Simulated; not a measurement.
# In2Te2 bilayer (AB) in a perpendicular field

Wanted: the out-of-plane response of the In2Te2 bilayer (AB). A positive field points along +c.

Main program and level: unnamed code; plane-wave DFT, LDA, built-in PAW, in the first sound run; inputs show where later runs differ.

## Step 1: The structure

The cell holds 8 atoms: 4 Te and 4 In. Cell: a = 4.415 Å, b = 4.415 Å, c = 58.799 Å, α = 90.0°, β = 90.0°, γ = 120.0°. Regions: layer 1: In2Te2, 4 atoms (2 Te and 2 In); layer 2: In2Te2, 4 atoms (2 Te and 2 In). Vacuum lies along c.

## Step 2: Relaxing the slab

The starting cell is a guess, so the in-plane lattice and the atoms are relaxed first, with the slab cut off from its images along the normal.

input.yaml

```yaml
crystal:
  lattice:
    - [4.4148, 0.0, 0.0]
    - [-2.2074, 3.8233289526, 0.0]
    - [0.0, 0.0, 58.7986670043]
  atoms:
    - { symbol: Te, position: [0.3333333333, 0.6666666667, 0.3818113768] }
    - { symbol: In, position: [0.0, 0.0, 0.4027245507] }
    - { symbol: In, position: [0.0, 0.0, 0.4510249654] }
    - { symbol: Te, position: [0.3333333333, 0.6666666667, 0.4719381393] }
    - { symbol: Te, position: [0.6666666667, 0.3333333333, 0.5280618607] }
    - { symbol: In, position: [0.3333333333, 0.6666666667, 0.5489750346] }
    - { symbol: In, position: [0.3333333333, 0.6666666667, 0.5972754493] }
    - { symbol: Te, position: [0.6666666667, 0.3333333333, 0.6181886232] }
  periodic: [true, true, false]
kpoints:
  mp_grid: { grid: [12, 12, 1] }
hamiltonian:
  xc: lda
scf:
  occupations: { method: fermi_dirac, width: 0.05 }
  convergence: { dr2_threshold: 1.0e-09 }
relax:
  f_tol: 0.004
  max_steps: 90
  cell: {}
output:
  write_potential: true
  write_density: true
  volumetric_format: npy
```

Command:

```sh
$ dft run input.yaml --threads 4 --pin off --max-ram 12288MiB --backend cpu --events-out ev --progress --plain --runs-dir out
```

Numbers of over 12 decimals in the logs are rounded to 6 here.

What it wrote:

```text
Warning: relax.cell: scf.convergence.dr2_threshold = 1e-9 eV is looser than the 1.40069194528e-10 eV advised for a relaxation that steers and ends on the stress (1e-10 eV for each atom of the cell: 8, times the square of relax.cell.stress_2d_tol = 0.05 N/m over 23.9 Å (the atoms' height at the walk's start and 5 Å past either face), 2.092e-2 GPa, over a crystal's default 0.05). What an SCF threshold leaves in a stress goes as its square root, and in the free energy as the threshold itself, and one threshold admits the most on a small cell: [figures from the program's tests cut] Set scf.convergence.dr2_threshold to 1.40069194528e-10 eV or tighter. [rest of the remark cut]
Engine: dft, x86_64-unknown-linux-gnu
Pseudopotentials: kind: paw
Pseudopotential: Te, paw, valence charge 16, recommended cutoff 420 eV (normal), Te.paw
Pseudopotential: In, paw, valence charge 13, recommended cutoff 420 eV (normal), In.paw
Functional definition: SPW92
  exchange = slater_x
  correlation = pw_c
Crystal: 8 atoms, lattice volume = 992.476 Å³
Basis set: ecut = 420 eV, 19583 PW (Γ)
Bands: 70, of which v1, the nominal top of the filled ones, is band 58 counted from 1 (57 counted from 0)
Symmetry: 6 space group operations
Space group: P3m1 (ITA 156), of the structure as read, at distance tolerance 1.0e-4 Å
k-points: 19 of 144 (time reversal used)
Non-local potential: Te, projectors of the file, l = 0: 2, l = 1: 2, l = 2: 2, l = 3: 2
Non-local potential: In, projectors of the file, l = 0: 2, l = 1: 2, l = 2: 2, l = 3: 2
PAW form: soft (Blöchl's): semilocal exchange-correlation on the pseudo side does not see the compensation charge
PAW frozen core: Te, regenerated for the run's functional, and the local potential with it (the file was generated under x = pbe(κ = 0.804, μ = 0.219515), c = pbe(β = 0.066725))
PAW frozen core: In, regenerated for the run's functional, and the local potential with it (the file was generated under x = pbe(κ = 0.804, μ = 0.219515), c = pbe(β = 0.066725))
PAW one-centre angular grid: Te, 590 points (default); XC on 64 Gauss nodes
PAW one-centre angular grid: In, 590 points (default); XC on 64 Gauss nodes
Initial density: superposition of atomic densities (neutral atoms: chi_scale 0, normalization atom), corrected by the library's trained network
Initial wavefunctions: pseudopotential atomic-orbital guess
Functional: x = slater, c = lda
SCF iter   1: F=—  HF=-49139.307837 eV  |F-HF|=—  |Δ(HF+E_count)|=         —  Δρ=3.27e-3  dr2=1.14e-1  ethr=1.77e-3  ⟨swp⟩=12.8  Hψ=7561  notcnv=0  defer=28
preconditioner: auto → LDOS  [insulator: Δε(μ)=0.276 eV  Ē_g=13.057 eV  σ=0.050 eV  W_gap=0.81  n_scr=148 (ndim 8)  ℏωp=10.3 eV  f_vac=0.699  D(μ)=0.09/eV (n_scr^D=2)  ε∞_Penn≈1.6  β→1.0]
SCF iter   2: F=—  HF=-49139.370321 eV  |F-HF|=—  |Δ(HF+E_count)|=   6.25e-2  Δρ=2.70e-3  dr2=5.50e-1  ethr=9.81e-5  ⟨swp⟩=4.2  Hψ=3635  notcnv=0  defer=78
SCF iter   3: F=—  HF=-49139.298336 eV  |F-HF|=—  |Δ(HF+E_count)|=   7.20e-2  Δρ=1.15e-3  dr2=1.48e-1  ethr=9.81e-5  ⟨swp⟩=5.1  Hψ=3089  notcnv=0  defer=78
SCF iter   4: F=—  HF=-49139.279615 eV  |F-HF|=—  |Δ(HF+E_count)|=   1.87e-2  Δρ=3.25e-4  dr2=7.81e-3  ethr=9.81e-5  ⟨swp⟩=2.8  Hψ=1914  notcnv=0  defer=74
SCF iter   5: F=—  HF=-49139.278980 eV  |F-HF|=—  |Δ(HF+E_count)|=   6.34e-4  Δρ=1.86e-4  dr2=1.88e-3  ethr=6.74e-6  ⟨swp⟩=3.1  Hψ=2318  notcnv=0  defer=74
SCF iter   6: F=—  HF=-49139.278731 eV  |F-HF|=—  |Δ(HF+E_count)|=   2.49e-4  Δρ=8.04e-5  dr2=1.40e-4  ethr=1.62e-6  ⟨swp⟩=2.2  Hψ=1705  notcnv=0  defer=74
SCF iter   7: F=—  HF=-49139.278712 eV  |F-HF|=—  |Δ(HF+E_count)|=   1.85e-5  Δρ=8.85e-6  dr2=2.44e-6  ethr=1.21e-7  ⟨swp⟩=3.3  Hψ=2968  notcnv=0  defer=74
SCF iter   8: F=—  HF=-49139.278771 eV  |F-HF|=—  |Δ(HF+E_count)|=   5.87e-5  Δρ=6.83e-6  dr2=1.79e-6  ethr=2.10e-9  ⟨swp⟩=3.2  Hψ=2480  notcnv=0  defer=74
SCF iter   9: F=—  HF=-49139.278771 eV  |F-HF|=—  |Δ(HF+E_count)|=   2.64e-7  Δρ=3.69e-6  dr2=1.95e-7  ethr=1.54e-9  ⟨swp⟩=2.6  Hψ=1752  notcnv=0  defer=74
SCF iter  10: F=—  HF=-49139.278771 eV  |F-HF|=—  |Δ(HF+E_count)|=   5.41e-8  Δρ=8.21e-7  dr2=1.02e-8  ethr=1.68e-10  ⟨swp⟩=2.7  Hψ=2550  notcnv=0  defer=74
SCF iter  11: F=—  HF=-49139.278771 eV  |F-HF|=—  |Δ(HF+E_count)|=   2.07e-9  Δρ=4.17e-7  dr2=2.22e-9  ethr=8.80e-12  ⟨swp⟩=3.8  Hψ=3280  notcnv=0  defer=74
SCF iter  12: F=-49139.278771 eV  HF=-49139.278771 eV  |F-HF|=9.46e-10  |Δ(HF+E_count)|=  4.15e-10  Δρ=1.39e-7  dr2=2.13e-10  ethr=1.00e-12  ⟨swp⟩=10.3  Hψ=8454  notcnv=0
SCF 1 converged in 12 iterations: F = -49139.278771 eV  dr2 = 2.13e-10
  greatest PAW one-centre occupation: 0.999 electrons in one spin orbital (limit 2), on the Te atom at site 7 (counted from 0), in its partial waves of l = 2
relax step   1: F+E_penalty+E_count = -49139.27877069 eV  Δ(F+E_penalty+E_count) = +0.000e0 eV  max|allowed force component| = 6.398e-1 eV/Å  Δτ_max = 0.0000 Å  P = -2.759 N/m  Ω = 992.476 Å³  fix = [c, alpha, beta]  reactions: c -0.000 N/m  (12 SCF iters, accepted)
Crystal: 8 atoms, lattice volume = 937.168 Å³
Basis set: ecut = 420 eV, 18227 PW (Γ)
Initial density: handed on by an earlier stage of this run
Initial wavefunctions: those handed on with the density
iter 1 solved again at ethr=9.49e-5 eV; its pass at ethr=3.10e-3 eV (dr2=1.10e-1 eV) is discarded
SCF iter   1: F=—  HF=-49139.398323 eV  |F-HF|=—  |Δ(HF+E_count)|=         —  Δρ=3.38e-3  dr2=1.12e-1  ethr=9.49e-5  ⟨swp⟩=4.3  Hψ=8711  notcnv=0  defer=1
preconditioner: auto → Resta (q_TF=auto, 1.926 Å⁻¹)  ε∞=1.6  [insulator: Δε(μ)=0.923 eV  Ē_g=13.123 eV  σ=0.050 eV  W_gap=1.00  n_scr=138 (ndim 8)  ℏωp=10.6 eV  f_vac=0.698  D(μ)=0.00/eV (n_scr^D=0)  ε∞_Penn≈1.6  vacuum switching on, ρ_ref=1.2e-2 e/Å³]
SCF iter   2: F=—  HF=-49139.370677 eV  |F-HF|=—  |Δ(HF+E_count)|=   2.76e-2  Δρ=1.67e-3  dr2=6.84e-2  ethr=9.49e-5  ⟨swp⟩=4.9  Hψ=2255  notcnv=0  defer=8
SCF iter   3: F=—  HF=-49139.385238 eV  |F-HF|=—  |Δ(HF+E_count)|=   1.46e-2  Δρ=1.37e-3  dr2=2.44e-1  ethr=5.90e-5  ⟨swp⟩=4.8  Hψ=3247  notcnv=0  defer=32  recentre
SCF iter   4: F=—  HF=-49139.363468 eV  |F-HF|=—  |Δ(HF+E_count)|=   2.18e-2  Δρ=5.24e-4  dr2=1.33e-2  ethr=5.90e-5  ⟨swp⟩=4.1  Hψ=1996  notcnv=0  defer=62
SCF iter   5: F=—  HF=-49139.362299 eV  |F-HF|=—  |Δ(HF+E_count)|=   1.17e-3  Δρ=3.33e-4  dr2=4.15e-3  ethr=1.15e-5  ⟨swp⟩=2.7  Hψ=1924  notcnv=0  defer=58
SCF iter   6: F=—  HF=-49139.361948 eV  |F-HF|=—  |Δ(HF+E_count)|=   3.51e-4  Δρ=1.97e-4  dr2=1.15e-3  ethr=3.58e-6  ⟨swp⟩=2.2  Hψ=1701  notcnv=0  defer=58
[...]
SCF iter  11: F=—  HF=-49139.504787 eV  |F-HF|=—  |Δ(HF+E_count)|=   3.38e-9  Δρ=3.96e-7  dr2=2.28e-9  ethr=3.27e-11  ⟨swp⟩=2.7  Hψ=1823  notcnv=0
SCF iter  12: F=-49139.504787 eV  HF=-49139.504787 eV  |F-HF|=1.16e-9  |Δ(HF+E_count)|=   1.04e-9  Δρ=1.06e-7  dr2=2.57e-10  ethr=1.00e-12  ⟨swp⟩=10.8  Hψ=8920  notcnv=0
SCF 3 converged in 12 iterations: F = -49139.504787 eV  dr2 = 2.57e-10
  greatest PAW one-centre occupation: 0.999 electrons in one spin orbital (limit 2), on the Te atom at site 3 (counted from 0), in its partial waves of l = 2
relax step   3: F+E_penalty+E_count = -49139.50478678 eV  Δ(F+E_penalty+E_count) = -1.429e-1 eV  max|allowed force component| = 1.182e-1 eV/Å  Δτ_max = 0.1019 Å  P = -1.143 N/m  Ω = 937.491 Å³  energy of the carried Pulay correction = +2.742e-3 eV  fix = [c, alpha, beta]  reactions: c -0.000 N/m  (12 SCF iters, accepted)
[...]
relax step   4: F+E_penalty+E_count = -49139.52341219 eV  Δ(F+E_penalty+E_count) = -1.863e-2 eV  max|allowed force component| = 3.378e-2 eV/Å  Δτ_max = 0.0688 Å  P = +0.203 N/m  Ω = 917.496 Å³  energy of the carried Pulay correction = +3.806e-3 eV  fix = [c, alpha, beta]  reactions: c +0.000 N/m  (12 SCF iters, accepted)
[...]
relax step   5: F+E_penalty+E_count = -49139.52465500 eV  Δ(F+E_penalty+E_count) = -1.243e-3 eV  max|allowed force component| = 4.724e-3 eV/Å  Δτ_max = 0.0292 Å  P = +0.009 N/m  Ω = 919.744 Å³  energy of the carried Pulay correction = +3.684e-3 eV  fix = [c, alpha, beta]  reactions: c +0.000 N/m  (11 SCF iters, accepted)
[...]
relax step   6: F+E_penalty+E_count = -49139.52470375 eV  Δ(F+E_penalty+E_count) = -4.875e-5 eV  max|allowed force component| = 1.286e-3 eV/Å  Δτ_max = 0.0063 Å  P = +0.000 N/m  Ω = 919.581 Å³  energy of the carried Pulay correction = +3.693e-3 eV  fix = [c, alpha, beta]  reactions: c +0.000 N/m  (10 SCF iters, accepted)
Initial wavefunctions: pseudopotential atomic-orbital guess (no wavefunctions were taken with the density)
iter 1 solved again at ethr=5.69e-7 eV; its pass at ethr=3.10e-3 eV (dr2=6.60e-4 eV) is discarded
SCF iter   1: F=—  HF=-49139.521766 eV  |F-HF|=—  |Δ(HF+E_count)|=         —  Δρ=4.42e-5  dr2=3.00e-6  ethr=5.69e-7  ⟨swp⟩=5.8  Hψ=12974  notcnv=0
SCF iter   2: F=—  HF=-49139.521411 eV  |F-HF|=—  |Δ(HF+E_count)|=   3.55e-4  Δρ=2.08e-5  dr2=6.82e-7  ethr=2.58e-9  ⟨swp⟩=3.1  Hψ=3001  notcnv=0
SCF iter   3: F=—  HF=-49139.521411 eV  |F-HF|=—  |Δ(HF+E_count)|=   5.41e-9  Δρ=4.03e-6  dr2=2.15e-7  ethr=5.88e-10  ⟨swp⟩=3.2  Hψ=2780  notcnv=0
SCF iter   4: F=—  HF=-49139.521411 eV  |F-HF|=—  |Δ(HF+E_count)|=   1.22e-7  Δρ=2.42e-6  dr2=1.73e-6  ethr=1.85e-10  ⟨swp⟩=3.3  Hψ=2709  notcnv=0  recentre
SCF iter   5: F=—  HF=-49139.521411 eV  |F-HF|=—  |Δ(HF+E_count)|=   1.38e-7  Δρ=1.28e-6  dr2=3.41e-8  ethr=1.85e-10  ⟨swp⟩=2.9  Hψ=2046  notcnv=0
SCF iter   6: F=—  HF=-49139.521411 eV  |F-HF|=—  |Δ(HF+E_count)|=   2.33e-9  Δρ=4.30e-7  dr2=1.39e-9  ethr=2.94e-11  ⟨swp⟩=1.9  Hψ=1826  notcnv=0
SCF iter   7: F=—  HF=-49139.521411 eV  |F-HF|=—  |Δ(HF+E_count)|=  5.68e-10  Δρ=1.86e-7  dr2=3.01e-9  ethr=1.00e-12  ⟨swp⟩=15.5  Hψ=9723  notcnv=0
SCF iter   8: F=-49139.521411 eV  HF=-49139.521411 eV  |F-HF|=4.22e-10  |Δ(HF+E_count)|=  5.09e-10  Δρ=7.98e-8  dr2=7.08e-11  ethr=1.00e-12  ⟨swp⟩=7.2  Hψ=7267  notcnv=0
SCF 7 converged in 8 iterations: F = -49139.521411 eV  dr2 = 7.08e-11
relax step   7: F+E_penalty+E_count = -49139.52141135 eV  Δ(F+E_penalty+E_count) = +3.292e-3 eV  max|allowed force component| = 1.074e-3 eV/Å  Δτ_max = 0.0000 Å  P = -0.013 N/m  Ω = 919.581 Å³  fix = [c, alpha, beta]  reactions: c -0.000 N/m  stress off target by 1.30e-2 N/m on what of the cell is left free  SCF on the basis re-selected at this cell (its energy is not comparable with the rows above)  (8 SCF iters)
basis re-selected at this cell: Δ(F+E_penalty+E_count) = +3.292e-3 eV, ΔP = -0.013 N/m vs the last step (what re-selecting the basis moved, of the pressure what is left beyond the Pulay correction that the steps carried, after the strain that the cell walked since its last selection, with what the two solves' SCF thresholds leave and, on support functions, any second-order correction that the steps lacked; it is no m [...]
WARN: The output density's exchange-correlation potential varies sharply where the density is thin. Do not read a vacuum level from v_tot or v_xc, or from such a field of the output density. On a cell that repeats whose density bears no net charge and no dipole along the vacuum's axis use v_es (v_loc + v_h of the components); under efield.dipole_correction with no amplitude use v_es + v_field, which holds any externa [...]
SCF converged after 8 iterations
Free energy (F): -49139.521411 eV
Harris-Foulkes:  -49139.521411 eV  (|F-HF|=4.22e-10)
Internal energy: -49139.521404 eV  (E = F + TS)
E sigma→0 (E₀):  -49139.521408 eV
Entropy (-TS):   -0.000007 eV (-0.001 meV/atom)
Fermi energy:    -4.654682 eV
--- Per-component energies (eV) ---
  E_band       = -2797.813094
  E_kinetic    = 1703.060077
  E_local      = -720037.393808  (includes V_loc(G=0)·N_el)
  E_nonlocal   = 261.609596
  E_hartree    = 359421.120635
  E_xc         = -1349.245010
  E_vxc        = -823.407067  (∫ρ·V_xc dr)
  E_paw        = -34101.889417  (= ΣΔE_a)
  E_vpaw       = -2743.923977  (= ΣTr[D̂ρ^β])
  E_aug_tail   = -0.000699  (compensation charges beyond the density's cutoff)
  E_ewald      = 344959.364432
  E_core_change = 3.852790  (= ΣΔE_core)
  E_smearing   = -0.000007  (= −TS)
  E_closure    = -0.000000  (closes the sum)
  Σ components = -49139.521411   (vs F -49139.521411, Δ=0.00e0)
--- Forces (eV/Å), atoms counted from 1 ---
  atom   1  Te     0.00000000     0.00000000    -0.00007540
  atom   2  In     0.00000000    -0.00000000    -0.00024295
  atom   3  In     0.00000000    -0.00000000    -0.00051716
  atom   4  Te     0.00000000     0.00000000    -0.00106916
  atom   5  Te     0.00000000     0.00000000     0.00096650
  atom   6  In     0.00000000    -0.00000000     0.00045557
  atom   7  In     0.00000000    -0.00000000     0.00046215
  atom   8  Te     0.00000000     0.00000000     0.00005680
  max |Σ_I F_I| component: 3.64e-5 eV/Å
--- 2D stress c σ (N/m, compression-positive) ---
       -0.012998       0.000000      -0.000000
        0.000000      -0.012998      -0.000000
       -0.000000      -0.000000      -0.000000
  P = ½ c Tr σ = -0.0130 N/m
--- Band table (eV; the first three rows and the last of 19) ---
  k-point 0: bands = [... 54 lower, -5.8386, -5.7317, -5.7317, -5.2478, -4.1894, -3.5222, -3.1801, -3.1118, ... 8 higher]
  k-point 1: bands = [... 54 lower, -5.9375, -5.8259, -5.8129, -5.1523, -3.7124, -3.2594, -2.8353, -2.7800, ... 8 higher]
  k-point 2: bands = [... 54 lower, -6.1828, -6.0261, -5.8221, -5.2524, -3.2536, -3.1134, -2.9013, -2.7249, ... 8 higher]
  k-point 18: bands = [... 54 lower, -7.0712, -7.0280, -6.8220, -6.6270, -3.6527, -3.3712, -3.1190, -3.0010, ... 8 higher]
  the weakly bound empty levels are not read free of the cell's end (no_gap_told)
--- Relaxed structure (6 steps of the walk, 6 accepted, 1 SCFs on fresh bases) ---
  F+E_penalty+E_count = -49139.52141135 eV   max|allowed force component| = 1.074e-3 eV/Å   (the final SCF, on the basis selected at the relaxed cell)
  cell:  # Å, volume = 919.5813 Å³
    - [4.249580, 0, 0]
    - [-2.124790, 3.680244, 0]
    - [0, 0, 58.7986670043]
  atoms:
    - { symbol: Te, position: [0.333333, 0.666667, 0.380689] }
    - { symbol: In, position: [-1.5956896164660678e-17, -2.240198322990643e-17, 0.404003] }
    - { symbol: In, position: [-1.9531174202874136e-17, -2.3423205526538843e-17, 0.450509] }
    - { symbol: Te, position: [0.333333, 0.666667, 0.473917] }
    - { symbol: Te, position: [0.666667, 0.333333, 0.526021] }
    - { symbol: In, position: [0.333333, 0.666667, 0.549508] }
    - { symbol: In, position: [0.333333, 0.666667, 0.596019] }
    - { symbol: Te, position: [0.666667, 0.333333, 0.619333] }
```

Elapsed: 3.3 min, on 4 threads of Intel Xeon Platinum 8375C at 2.90GHz (Ice Lake), shared host; peak memory 2.3 GiB; 13 min of CPU time.

Step by step:

| step | energy less that of the first step (eV) | largest force component (eV/Å) | volume (Å³) |
| --- | --- | --- | --- |
| 1 | 0.0000 | 0.6398 | 992.48 |
| 2 | -0.0831 | 1.1914 | 937.17 |
| 3 | -0.2260 | 0.1182 | 937.49 |
| 4 | -0.2446 | 0.0338 | 917.50 |
| 5 | -0.2459 | 0.0047 | 919.74 |
| 6 | -0.2459 | 0.0013 | 919.58 |
| 7* | -0.2426 | 0.0011 | 919.58 |

Relaxation steps marked * repeat the geometry before them on a plane-wave basis chosen anew for their cell, so energy and pressure can jump there.

The run keeps the 6 symmetry operations that it works with, so distortions that break them were not tested.

| cell as run | before | after | change |
| --- | --- | --- | --- |
| a (Å) | 4.415 | 4.250 | -3.7 % |
| b (Å) | 4.415 | 4.250 | -3.7 % |

The atoms that moved most (Å, along periodic axes as changes of fractional coordinates times the final cell, across vacuum about the mean position):

| atom | dx | dy | dz | length |
| --- | --- | --- | --- | --- |
| Te5 | 0.000 | 0.000 | -0.120 | 0.120 |
| Te4 | 0.000 | 0.000 | 0.116 | 0.116 |
| In2 | 0.000 | 0.000 | 0.075 | 0.075 |
| In7 | 0.000 | 0.000 | -0.074 | 0.074 |
| Te8 | 0.000 | 0.000 | 0.067 | 0.067 |
| Te1 | 0.000 | 0.000 | -0.066 | 0.066 |
| In6 | 0.000 | 0.000 | 0.031 | 0.031 |
| In3 | 0.000 | 0.000 | -0.030 | 0.030 |

The lattice constant a goes from 4.415 to 4.250 Å.

(Part 1 of 3 ends here.)

[Logs are printed without paths, hosts, clocks, repeated set-up lines and the standing remarks that a program may print on its own settings, such as how far it seeks lower states.]

[Hosts, paths, dates, database ids (printed as entryN), source tags and the programs' standing remarks are cut or masked in the printed files.]

[Maps of the electrostatic potential energy from the program leave out the sawtooth potential of an applied field or a dipole correction, so their vacuum need not be flat; planar profiles and work functions include it.]
